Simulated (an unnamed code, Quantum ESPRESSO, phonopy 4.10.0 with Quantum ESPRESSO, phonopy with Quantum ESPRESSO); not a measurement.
# BaY (Pm-3m): converging finite-displacement phonons, part 2 of 2

Aim: how the phonons of BaY (Pm-3m) from displaced cells move with one setting.

Quantum ESPRESSO 7.5; DFT PBE, plane waves, GBRV ultrasoft pseudopotentials (first level; the others are named where they enter).

So far, highest optical zone-centre mode (no LO-TO term) (cm⁻¹): step 5 (force constants by phonopy, shift 0.02 Å) 104; step 7 (displacement 0.001 Å) 104.

The structure was built from a prototype and need not be the compound's stable phase.

**10. Force constants by phonopy, shift 0.005 Å**

The input, phonons.py:

```python
import numpy as np
import phonopy

ph = phonopy.load('phonopy_disp.yaml', produce_fc=False, is_nac=False)
f = np.load('forces.npy')
ph.forces = f - f.mean(axis=1, keepdims=True)
ph.produce_force_constants()
ph.symmetrize_force_constants()
ph.run_qpoints([[0, 0, 0]])
print('THz', np.round(ph.qpoints.frequencies[0], 3))
ph.set_irreps([0, 0, 0], degeneracy_tolerance=0.05)
ph.show_irreps()
```

The run is started by

```
$ python phonons.py
```

Log:

```text
THz [0.    0.    0.    3.103 3.103 3.103]

-------------------------------
  Irreducible representations
-------------------------------
q-point: [0. 0. 0.]
Point group: m-3m
Point group at q-point: m-3m

Original rotation matrices:

     1         2         3         4         5         6
 --------  --------  --------  --------  --------  --------
  1  0  0  -1  0  0   0 -1  0   0  1  0  -1  0  0   1  0  0
  0  1  0   0 -1  0   1  0  0  -1  0  0   0 -1  0   0  1  0
  0  0  1   0  0 -1   0  0  1   0  0 -1   0  0  1   0  0 -1

     7         8         9        10        11        12
 --------  --------  --------  --------  --------  --------
[...]
13        14        15        16        17        18
 --------  --------  --------  --------  --------  --------
[...]
37        38        39        40        41        42
[...]
43        44        45        46        47        48
[...]
Transformation matrix:

 1.000  0.000  0.000
 0.000  1.000  0.000
 0.000  0.000  1.000

Rotation matrices after transformation matrix:

[...]
C4        S4       C4^2       sgh       C2        sgd
[...]
C4^2       sgh       C2        sgd       C3        S6
[...]
C2        sgd       C3        S6        C4        S4
[...]
C3        S6        C2        sgd       C3        S6
[...]
C4        S4        C3        S6        C4        S4
[...]
C3        S6        C2        sgd       C3        S6
 --------  --------  --------  --------  --------  --------
[...]
C2        sgd       C3        S6        C4        S4
 --------  --------  --------  --------  --------  --------
[...]
0  0 -1   0  0  1   0  0 -1   0  0  1   0  0 -1   0  0  1
  0 -1  0   0  1  0  -1  0  0   1  0  0   0  1  0   0 -1  0

Character table:

  1 (  -0.000): T1u
    ( 3,   0.0) ( 3, 180.0) ( 1,   0.0) ( 1, 180.0) ( 1, 180.0) ( 1,   0.0)
    ( 1,   0.0) ( 1, 180.0) ( 1, 180.0) ( 1,   0.0) ( 1, 180.0) ( 1,   0.0)
    ( 1, 180.0) ( 1,   0.0) ( 1, 180.0) ( 1,   0.0) ( 0,   0.0) ( 0,   0.0)
[...]
4 (   3.103): T1u
[...]
( 0,   0.0) ( 0,   0.0) ( 1, 180.0) ( 1,   0.0) ( 0,   0.0) ( 0,   0.0)
    ( 1, 180.0) ( 1,   0.0) ( 0,   0.0) ( 0,   0.0) ( 1,   0.0) ( 1, 180.0)
```

The highest optical mode goes from 103.5 cm⁻¹ in the first run to 103.5 cm⁻¹ in the same cell.

**11. The two compared: Quantum ESPRESSO PBE GBRV ultrasoft 40 (own cell), shift 0.02 A and Quantum ESPRESSO PBE GBRV ultrasoft 40, shift 0.005 A**

Modes are paired by rank here, not by symmetry.

Worked out from the results:

* root-mean-square difference: 0 cm⁻¹
* largest difference: 0 cm⁻¹

Mode numbers are those of the first run; the acoustic modes at Γ are left out. Frequencies side by side, by row:

```csv
q (reciprocal lattice),mode,"Quantum ESPRESSO PBE GBRV ultrasoft 40 (own cell), shift 0.02 A (cm⁻¹)","Quantum ESPRESSO PBE GBRV ultrasoft 40, shift 0.005 A (cm⁻¹)"
0 0 0,4,103.5,103.5
0 0 0,5,103.5,103.5
0 0 0,6,103.5,103.5
```

The largest difference on the solved modes is 0.00 cm⁻¹, 0.0097 % of the first level's highest frequency.

**12. Forces on displaced atoms, shift 0.05 Å**

The input, forces.py:

```python
import os
import numpy as np
from ase.io import read, write
from ase.calculators.espresso import Espresso, EspressoProfile
from glob import glob

def calculator(label):
    return Espresso(profile=EspressoProfile(command='mpirun -n 2 pw.x -nk 2', pseudo_dir=os.path.abspath('pseudo')), directory=label,
                    pseudopotentials={'Ba': 'Ba.upf', 'Y': 'Y.upf'}, kpts=(10, 10, 10),
                    input_data=dict(ecutwfc=40.0, ecutrho=240.0, occupations='smearing', smearing='fd', degauss=0.00735, conv_thr=1e-10,
                                    mixing_beta=0.7, electron_maxstep=200, tprnfor=True, tstress=False))

forces = []
for name in sorted(glob('POSCAR-*')):
    atoms = read(name, format='vasp')
    atoms.calc = calculator(name.replace('POSCAR', 'disp'))
    forces.append(atoms.get_forces())
    print(name, 'energy', round(atoms.get_potential_energy(), 6), 'eV  largest force', round(float(abs(forces[-1]).max()), 5), 'eV/A', flush=True)
np.save('forces.npy', np.array(forces))
```

The input, POSCAR:

```
Ba Y 
 1.0000000000000000
     4.4289034999999979    0.0000000000000000    0.0000000000000000
     0.0000000000000000    4.4289034999999979    0.0000000000000000
     0.0000000000000000    0.0000000000000000    4.4289034999999979
 Ba  Y  
   1   1
Direct
  0.0000000000000000  0.0000000000000000  0.0000000000000000
  0.5000000000000000  0.5000000000000000  0.5000000000000000
```

The input, displace.py:

```python
import phonopy
from phonopy.interface.calculator import read_crystal_structure, write_supercells_with_displacements

cell, info = read_crystal_structure('POSCAR', interface_mode='vasp')
ph = phonopy.Phonopy(cell, supercell_matrix=[1, 1, 1], primitive_matrix='P')
ph.generate_displacements(distance=0.05)
write_supercells_with_displacements('vasp', ph.supercell, ph.supercells_with_displacements)
ph.save('phonopy_disp.yaml')
print(len(ph.supercells_with_displacements), 'displaced supercells of', len(ph.supercell), 'atoms')
```

The run is started by

```
$ python displace.py
$ python forces.py
```

Log:

```text
POSCAR-001 energy -2218.398625 eV  largest force 0.10646 eV/A
POSCAR-002 energy -2218.39864 eV  largest force 0.10638 eV/A
```

The largest force component is 0.11 eV/Å.

**13. From forces to phonons, shift 0.05 Å**

phonons.py is that of step 10.

The run is started by

```
$ python phonons.py
```

Log:

```text
THz [-0.    -0.    -0.     3.105  3.105  3.105]

-------------------------------
  Irreducible representations
-------------------------------
q-point: [0. 0. 0.]
Point group: m-3m
Point group at q-point: m-3m

Original rotation matrices:

     1         2         3         4         5         6
 --------  --------  --------  --------  --------  --------
  1  0  0  -1  0  0   0 -1  0   0  1  0  -1  0  0   1  0  0
  0  1  0   0 -1  0   1  0  0  -1  0  0   0 -1  0   0  1  0
  0  0  1   0  0 -1   0  0  1   0  0 -1   0  0  1   0  0 -1

     7         8         9        10        11        12
 --------  --------  --------  --------  --------  --------
[...]
13        14        15        16        17        18
 --------  --------  --------  --------  --------  --------
[...]
37        38        39        40        41        42
[...]
43        44        45        46        47        48
[...]
Transformation matrix:

 1.000  0.000  0.000
 0.000  1.000  0.000
 0.000  0.000  1.000

[...]
C4        S4       C4^2       sgh       C2        sgd
[...]
C4^2       sgh       C2        sgd       C3        S6
[...]
C2        sgd       C3        S6        C4        S4
[...]
C3        S6        C2        sgd       C3        S6
[...]
C4        S4        C3        S6        C4        S4
[...]
C3        S6        C2        sgd       C3        S6
 --------  --------  --------  --------  --------  --------
[...]
C2        sgd       C3        S6        C4        S4
 --------  --------  --------  --------  --------  --------
[...]
0  0 -1   0  0  1   0  0 -1   0  0  1   0  0 -1   0  0  1
  0 -1  0   0  1  0  -1  0  0   1  0  0   0  1  0   0 -1  0

Character table:

  1 (  -0.000): T1u
    ( 3,   0.0) ( 3, 180.0) ( 1,   0.0) ( 1, 180.0) ( 1, 180.0) ( 1,   0.0)
    ( 1,   0.0) ( 1, 180.0) ( 1, 180.0) ( 1,   0.0) ( 1, 180.0) ( 1,   0.0)
    ( 1, 180.0) ( 1,   0.0) ( 1, 180.0) ( 1,   0.0) ( 0,   0.0) ( 0,   0.0)
[...]
4 (   3.105): T1u
[...]
( 0,   0.0) ( 0,   0.0) ( 1, 180.0) ( 1,   0.0) ( 0,   0.0) ( 0,   0.0)
    ( 1, 180.0) ( 1,   0.0) ( 0,   0.0) ( 0,   0.0) ( 1,   0.0) ( 1, 180.0)
```

The highest optical mode goes from 103.5 cm⁻¹ in the first run to 103.6 cm⁻¹ in the same cell.

**14. The two compared: Quantum ESPRESSO PBE GBRV ultrasoft 40 (own cell), shift 0.02 A and Quantum ESPRESSO PBE GBRV ultrasoft 40, shift 0.05 A**

Modes are paired by rank here, not by symmetry.

Worked out from the results:

| Property | Result |
| --- | --- |
| root-mean-square difference | 0.06 cm⁻¹ |
| largest difference | 0.06 cm⁻¹ |

Mode numbers are those of the first run; the acoustic modes at Γ are left out. Frequencies side by side, by row:

```
q (reciprocal lattice)  mode  Quantum ESPRESSO PBE GBRV ultrasoft 40 (own cell), shift 0.02 A (cm⁻¹)  Quantum ESPRESSO PBE GBRV ultrasoft 40, shift 0.05 A (cm⁻¹)
                 0 0 0     4                                                                   103.5                                                        103.6
                 0 0 0     5                                                                   103.5                                                        103.6
                 0 0 0     6                                                                   103.5                                                        103.6
```

The largest difference on the solved modes is 0.06 cm⁻¹, 0.058 % of the first level's highest frequency.

**15. Displaced cells, shift 0.1 Å**

forces.py is that of step 12.

POSCAR is that of step 12.

displace.py, as its differences from that of step 12:

```diff
@@ -5,3 +5,3 @@
 ph = phonopy.Phonopy(cell, supercell_matrix=[1, 1, 1], primitive_matrix='P')
-ph.generate_displacements(distance=0.05)
+ph.generate_displacements(distance=0.1)
 write_supercells_with_displacements('vasp', ph.supercell, ph.supercells_with_displacements)
```

The run is started by

```
$ python displace.py
$ python forces.py
```

Log:

```text
POSCAR-001 energy -2218.39066 eV  largest force 0.21189 eV/A
POSCAR-002 energy -2218.39066 eV  largest force 0.21186 eV/A
```

The largest force component is 0.21 eV/Å.

**16. From forces to phonons, shift 0.1 Å**

phonons.py is that of step 13.

The run is started by

```
$ python phonons.py
```

Log:

```text
THz [-0.     0.     0.     3.098  3.098  3.098]

-------------------------------
  Irreducible representations
-------------------------------
q-point: [0. 0. 0.]
Point group: m-3m
Point group at q-point: m-3m

Original rotation matrices:

     1         2         3         4         5         6
 --------  --------  --------  --------  --------  --------
  1  0  0  -1  0  0   0 -1  0   0  1  0  -1  0  0   1  0  0
  0  1  0   0 -1  0   1  0  0  -1  0  0   0 -1  0   0  1  0
  0  0  1   0  0 -1   0  0  1   0  0 -1   0  0  1   0  0 -1

     7         8         9        10        11        12
 --------  --------  --------  --------  --------  --------
[...]
13        14        15        16        17        18
 --------  --------  --------  --------  --------  --------
[...]
37        38        39        40        41        42
[...]
43        44        45        46        47        48
[...]
Transformation matrix:

 1.000  0.000  0.000
 0.000  1.000  0.000
 0.000  0.000  1.000

[...]
C4        S4       C4^2       sgh       C2        sgd
[...]
C4^2       sgh       C2        sgd       C3        S6
[...]
C2        sgd       C3        S6        C4        S4
[...]
C3        S6        C2        sgd       C3        S6
[...]
C4        S4        C3        S6        C4        S4
[...]
C3        S6        C2        sgd       C3        S6
 --------  --------  --------  --------  --------  --------
[...]
C2        sgd       C3        S6        C4        S4
 --------  --------  --------  --------  --------  --------
[...]
0  0 -1   0  0  1   0  0 -1   0  0  1   0  0 -1   0  0  1
  0 -1  0   0  1  0  -1  0  0   1  0  0   0  1  0   0 -1  0

Character table:

  1 (  -0.000): T1u
    ( 3,   0.0) ( 3, 180.0) ( 1,   0.0) ( 1, 180.0) ( 1, 180.0) ( 1,   0.0)
    ( 1,   0.0) ( 1, 180.0) ( 1, 180.0) ( 1,   0.0) ( 1, 180.0) ( 1,   0.0)
    ( 1, 180.0) ( 1,   0.0) ( 1, 180.0) ( 1,   0.0) ( 0,   0.0) ( 0,   0.0)
[...]
4 (   3.098): T1u
[...]
( 0,   0.0) ( 0,   0.0) ( 1, 180.0) ( 1,   0.0) ( 0,   0.0) ( 0,   0.0)
    ( 1, 180.0) ( 1,   0.0) ( 0,   0.0) ( 0,   0.0) ( 1,   0.0) ( 1, 180.0)
```

The highest optical mode goes from 103.5 cm⁻¹ in the first run to 103.3 cm⁻¹ in the same cell.

**17. Side by side: Quantum ESPRESSO PBE GBRV ultrasoft 40 (own cell), shift 0.02 A and Quantum ESPRESSO PBE GBRV ultrasoft 40, shift 0.1 A**

Modes are paired by rank here, not by symmetry.

Numbers from this step:

* root-mean-square difference: 0.18 cm⁻¹
* largest difference: 0.18 cm⁻¹

Mode numbers are those of the first run; the acoustic modes at Γ are left out. Frequencies side by side, by row:

```
q (reciprocal lattice)  mode  Quantum ESPRESSO PBE GBRV ultrasoft 40 (own cell), shift 0.02 A (cm⁻¹)  Quantum ESPRESSO PBE GBRV ultrasoft 40, shift 0.1 A (cm⁻¹)
                 0 0 0     4                                                                   103.5                                                       103.3
                 0 0 0     5                                                                   103.5                                                       103.3
                 0 0 0     6                                                                   103.5                                                       103.3
```

The largest difference on the solved modes is 0.18 cm⁻¹, 0.17 % of the first level's highest frequency.

**18. Forces on displaced atoms, shift 0.2 Å**

forces.py is that of step 15.

POSCAR is that of step 15.

displace.py, as its differences from that of step 15:

```diff
@@ -5,3 +5,3 @@
 ph = phonopy.Phonopy(cell, supercell_matrix=[1, 1, 1], primitive_matrix='P')
-ph.generate_displacements(distance=0.1)
+ph.generate_displacements(distance=0.2)
 write_supercells_with_displacements('vasp', ph.supercell, ph.supercells_with_displacements)
```

The run is started by

```
$ python displace.py
$ python forces.py
```

Log:

```text
POSCAR-001 energy -2218.359138 eV  largest force 0.41702 eV/A
POSCAR-002 energy -2218.359139 eV  largest force 0.41696 eV/A
```

The largest force component is 0.42 eV/Å.

**19. Force constants by phonopy, shift 0.2 Å**

phonons.py is that of step 16.

The run is started by

```
$ python phonons.py
```

Log:

```text
THz [-0.    -0.     0.     3.073  3.073  3.073]

-------------------------------
  Irreducible representations
-------------------------------
q-point: [0. 0. 0.]
Point group: m-3m
Point group at q-point: m-3m

Original rotation matrices:

     1         2         3         4         5         6
 --------  --------  --------  --------  --------  --------
  1  0  0  -1  0  0   0 -1  0   0  1  0  -1  0  0   1  0  0
  0  1  0   0 -1  0   1  0  0  -1  0  0   0 -1  0   0  1  0
  0  0  1   0  0 -1   0  0  1   0  0 -1   0  0  1   0  0 -1

     7         8         9        10        11        12
 --------  --------  --------  --------  --------  --------
[...]
13        14        15        16        17        18
 --------  --------  --------  --------  --------  --------
[...]
37        38        39        40        41        42
[...]
43        44        45        46        47        48
[...]
Transformation matrix:

 1.000  0.000  0.000
 0.000  1.000  0.000
 0.000  0.000  1.000

[...]
C4        S4       C4^2       sgh       C2        sgd
[...]
C4^2       sgh       C2        sgd       C3        S6
[...]
C2        sgd       C3        S6        C4        S4
[...]
C3        S6        C2        sgd       C3        S6
[...]
C4        S4        C3        S6        C4        S4
[...]
C3        S6        C2        sgd       C3        S6
 --------  --------  --------  --------  --------  --------
[...]
C2        sgd       C3        S6        C4        S4
 --------  --------  --------  --------  --------  --------
[...]
0  0 -1   0  0  1   0  0 -1   0  0  1   0  0 -1   0  0  1
  0 -1  0   0  1  0  -1  0  0   1  0  0   0  1  0   0 -1  0

Character table:

  1 (  -0.000): T1u
    ( 3,   0.0) ( 3, 180.0) ( 1,   0.0) ( 1, 180.0) ( 1, 180.0) ( 1,   0.0)
    ( 1,   0.0) ( 1, 180.0) ( 1, 180.0) ( 1,   0.0) ( 1, 180.0) ( 1,   0.0)
    ( 1, 180.0) ( 1,   0.0) ( 1, 180.0) ( 1,   0.0) ( 0,   0.0) ( 0,   0.0)
[...]
4 (   3.073): T1u
[...]
( 0,   0.0) ( 0,   0.0) ( 1, 180.0) ( 1,   0.0) ( 0,   0.0) ( 0,   0.0)
    ( 1, 180.0) ( 1,   0.0) ( 0,   0.0) ( 0,   0.0) ( 1,   0.0) ( 1, 180.0)
```

The highest optical mode goes from 103.5 cm⁻¹ in the first run to 102.5 cm⁻¹ in the same cell.

**20. The two compared: Quantum ESPRESSO PBE GBRV ultrasoft 40 (own cell), shift 0.02 A and Quantum ESPRESSO PBE GBRV ultrasoft 40, shift 0.2 A**

Modes are paired by rank here, not by symmetry.

Worked out from the results:

* root-mean-square difference: 1 cm⁻¹
* largest difference: 1 cm⁻¹

Mode numbers are those of the first run; the acoustic modes at Γ are left out. Frequencies side by side, by row:

| q (reciprocal lattice) | mode | Quantum ESPRESSO PBE GBRV ultrasoft 40 (own cell), shift 0.02 A (cm⁻¹) | Quantum ESPRESSO PBE GBRV ultrasoft 40, shift 0.2 A (cm⁻¹) |
| --- | --- | --- | --- |
| 0 0 0 | 4 | 103.5 | 102.5 |
| 0 0 0 | 5 | 103.5 | 102.5 |
| 0 0 0 | 6 | 103.5 | 102.5 |

The largest difference on the solved modes is 1.00 cm⁻¹, 0.97 % of the first level's highest frequency.

**21. The ladder**

Results are set side by side.

Optical modes at the zone centre, no LO-TO term. Levels:

```csv
level,volume (Å³/atom),highest (cm⁻¹),median (cm⁻¹),lowest optical (cm⁻¹),imaginary modes
"Quantum ESPRESSO PBE GBRV ultrasoft 40 (own cell), shift 0.02 A",43.44,103.5,103.5,103.5,0
"Quantum ESPRESSO PBE GBRV ultrasoft 40, shift 0.001 A",43.44,103.6,103.6,103.6,0
"Quantum ESPRESSO PBE GBRV ultrasoft 40, shift 0.005 A",43.44,103.5,103.5,103.5,0
"Quantum ESPRESSO PBE GBRV ultrasoft 40, shift 0.05 A",43.44,103.6,103.6,103.6,0
"Quantum ESPRESSO PBE GBRV ultrasoft 40, shift 0.1 A",43.44,103.3,103.3,103.3,0
"Quantum ESPRESSO PBE GBRV ultrasoft 40, shift 0.2 A",43.44,102.5,102.5,102.5,0
```

The highest mode spans 102.5 to 103.6 cm⁻¹ over the rows.

**22. Summary of results**

```json
{"space group after relaxation": "Pm-3m", "highest and lowest optical mode, Quantum ESPRESSO PBE GBRV ultrasoft 40 (own cell), shift 0.02 A": "104 and 104 cm⁻¹", "highest and lowest optical mode, Quantum ESPRESSO PBE GBRV ultrasoft 40, shift 0.001 A": "104 and 104 cm⁻¹", "highest and lowest optical mode, Quantum ESPRESSO PBE GBRV ultrasoft 40, shift 0.005 A": "104 and 104 cm⁻¹", "highest and lowest optical mode, Quantum ESPRESSO PBE GBRV ultrasoft 40, shift 0.05 A": "104 and 104 cm⁻¹", "highest and lowest optical mode, Quantum ESPRESSO PBE GBRV ultrasoft 40, shift 0.1 A": "103 and 103 cm⁻¹", "highest and lowest optical mode, Quantum ESPRESSO PBE GBRV ultrasoft 40, shift 0.2 A": "102 and 102 cm⁻¹", "highest optical zone-centre mode (no LO-TO term) (first level)": "103.5 cm⁻¹"}
```

What this shows: Of the settings tried, shift 0.001 Å, shift 0.005 Å, shift 0.05 Å and shift 0.1 Å hold all modes within 1 cm⁻¹ of the first run, whose highest mode lies at 104 cm⁻¹. With Quantum ESPRESSO PBE the optical modes of BaY at the zone centre lie at 104 cm⁻¹, so it is stable at Γ. The rows at large shifts hold anharmonic terms. No row of the table has an imaginary mode at the zone centre; other wavevectors were not solved. Against the first run, shift 0.005 Å comes nearest (0.0 cm⁻¹ at most) and shift 0.2 Å is farthest (1.0 cm⁻¹). The first run is the reference of this series, not a converged limit; all members share its relaxed cell. Only the limit of small shifts gives harmonic frequencies; anharmonic terms grow as the square of the shift, soonest in soft modes. Linewidths and thermal expansion are left out. Spin-orbit coupling is left out, which can matter for the heavy elements here. In a metal the frequencies hang on the k mesh and the smearing, most of all near Kohn anomalies. The runs are without spin polarisation, although the cell has an odd electron count or an open d or f shell, so a magnetic state was not tested. The structure is a hypothetical one, built on a prototype.

[Host names and launcher messages were left out of these logs when they were recorded.]

[Logs are printed without paths, hosts, clocks, repeated set-up lines and the standing remarks that a program may print on its own settings, such as how far it seeks lower states.]

[Hosts, paths, dates, database ids (printed as entryN), source tags and the programs' standing remarks are cut or masked in the printed files.]
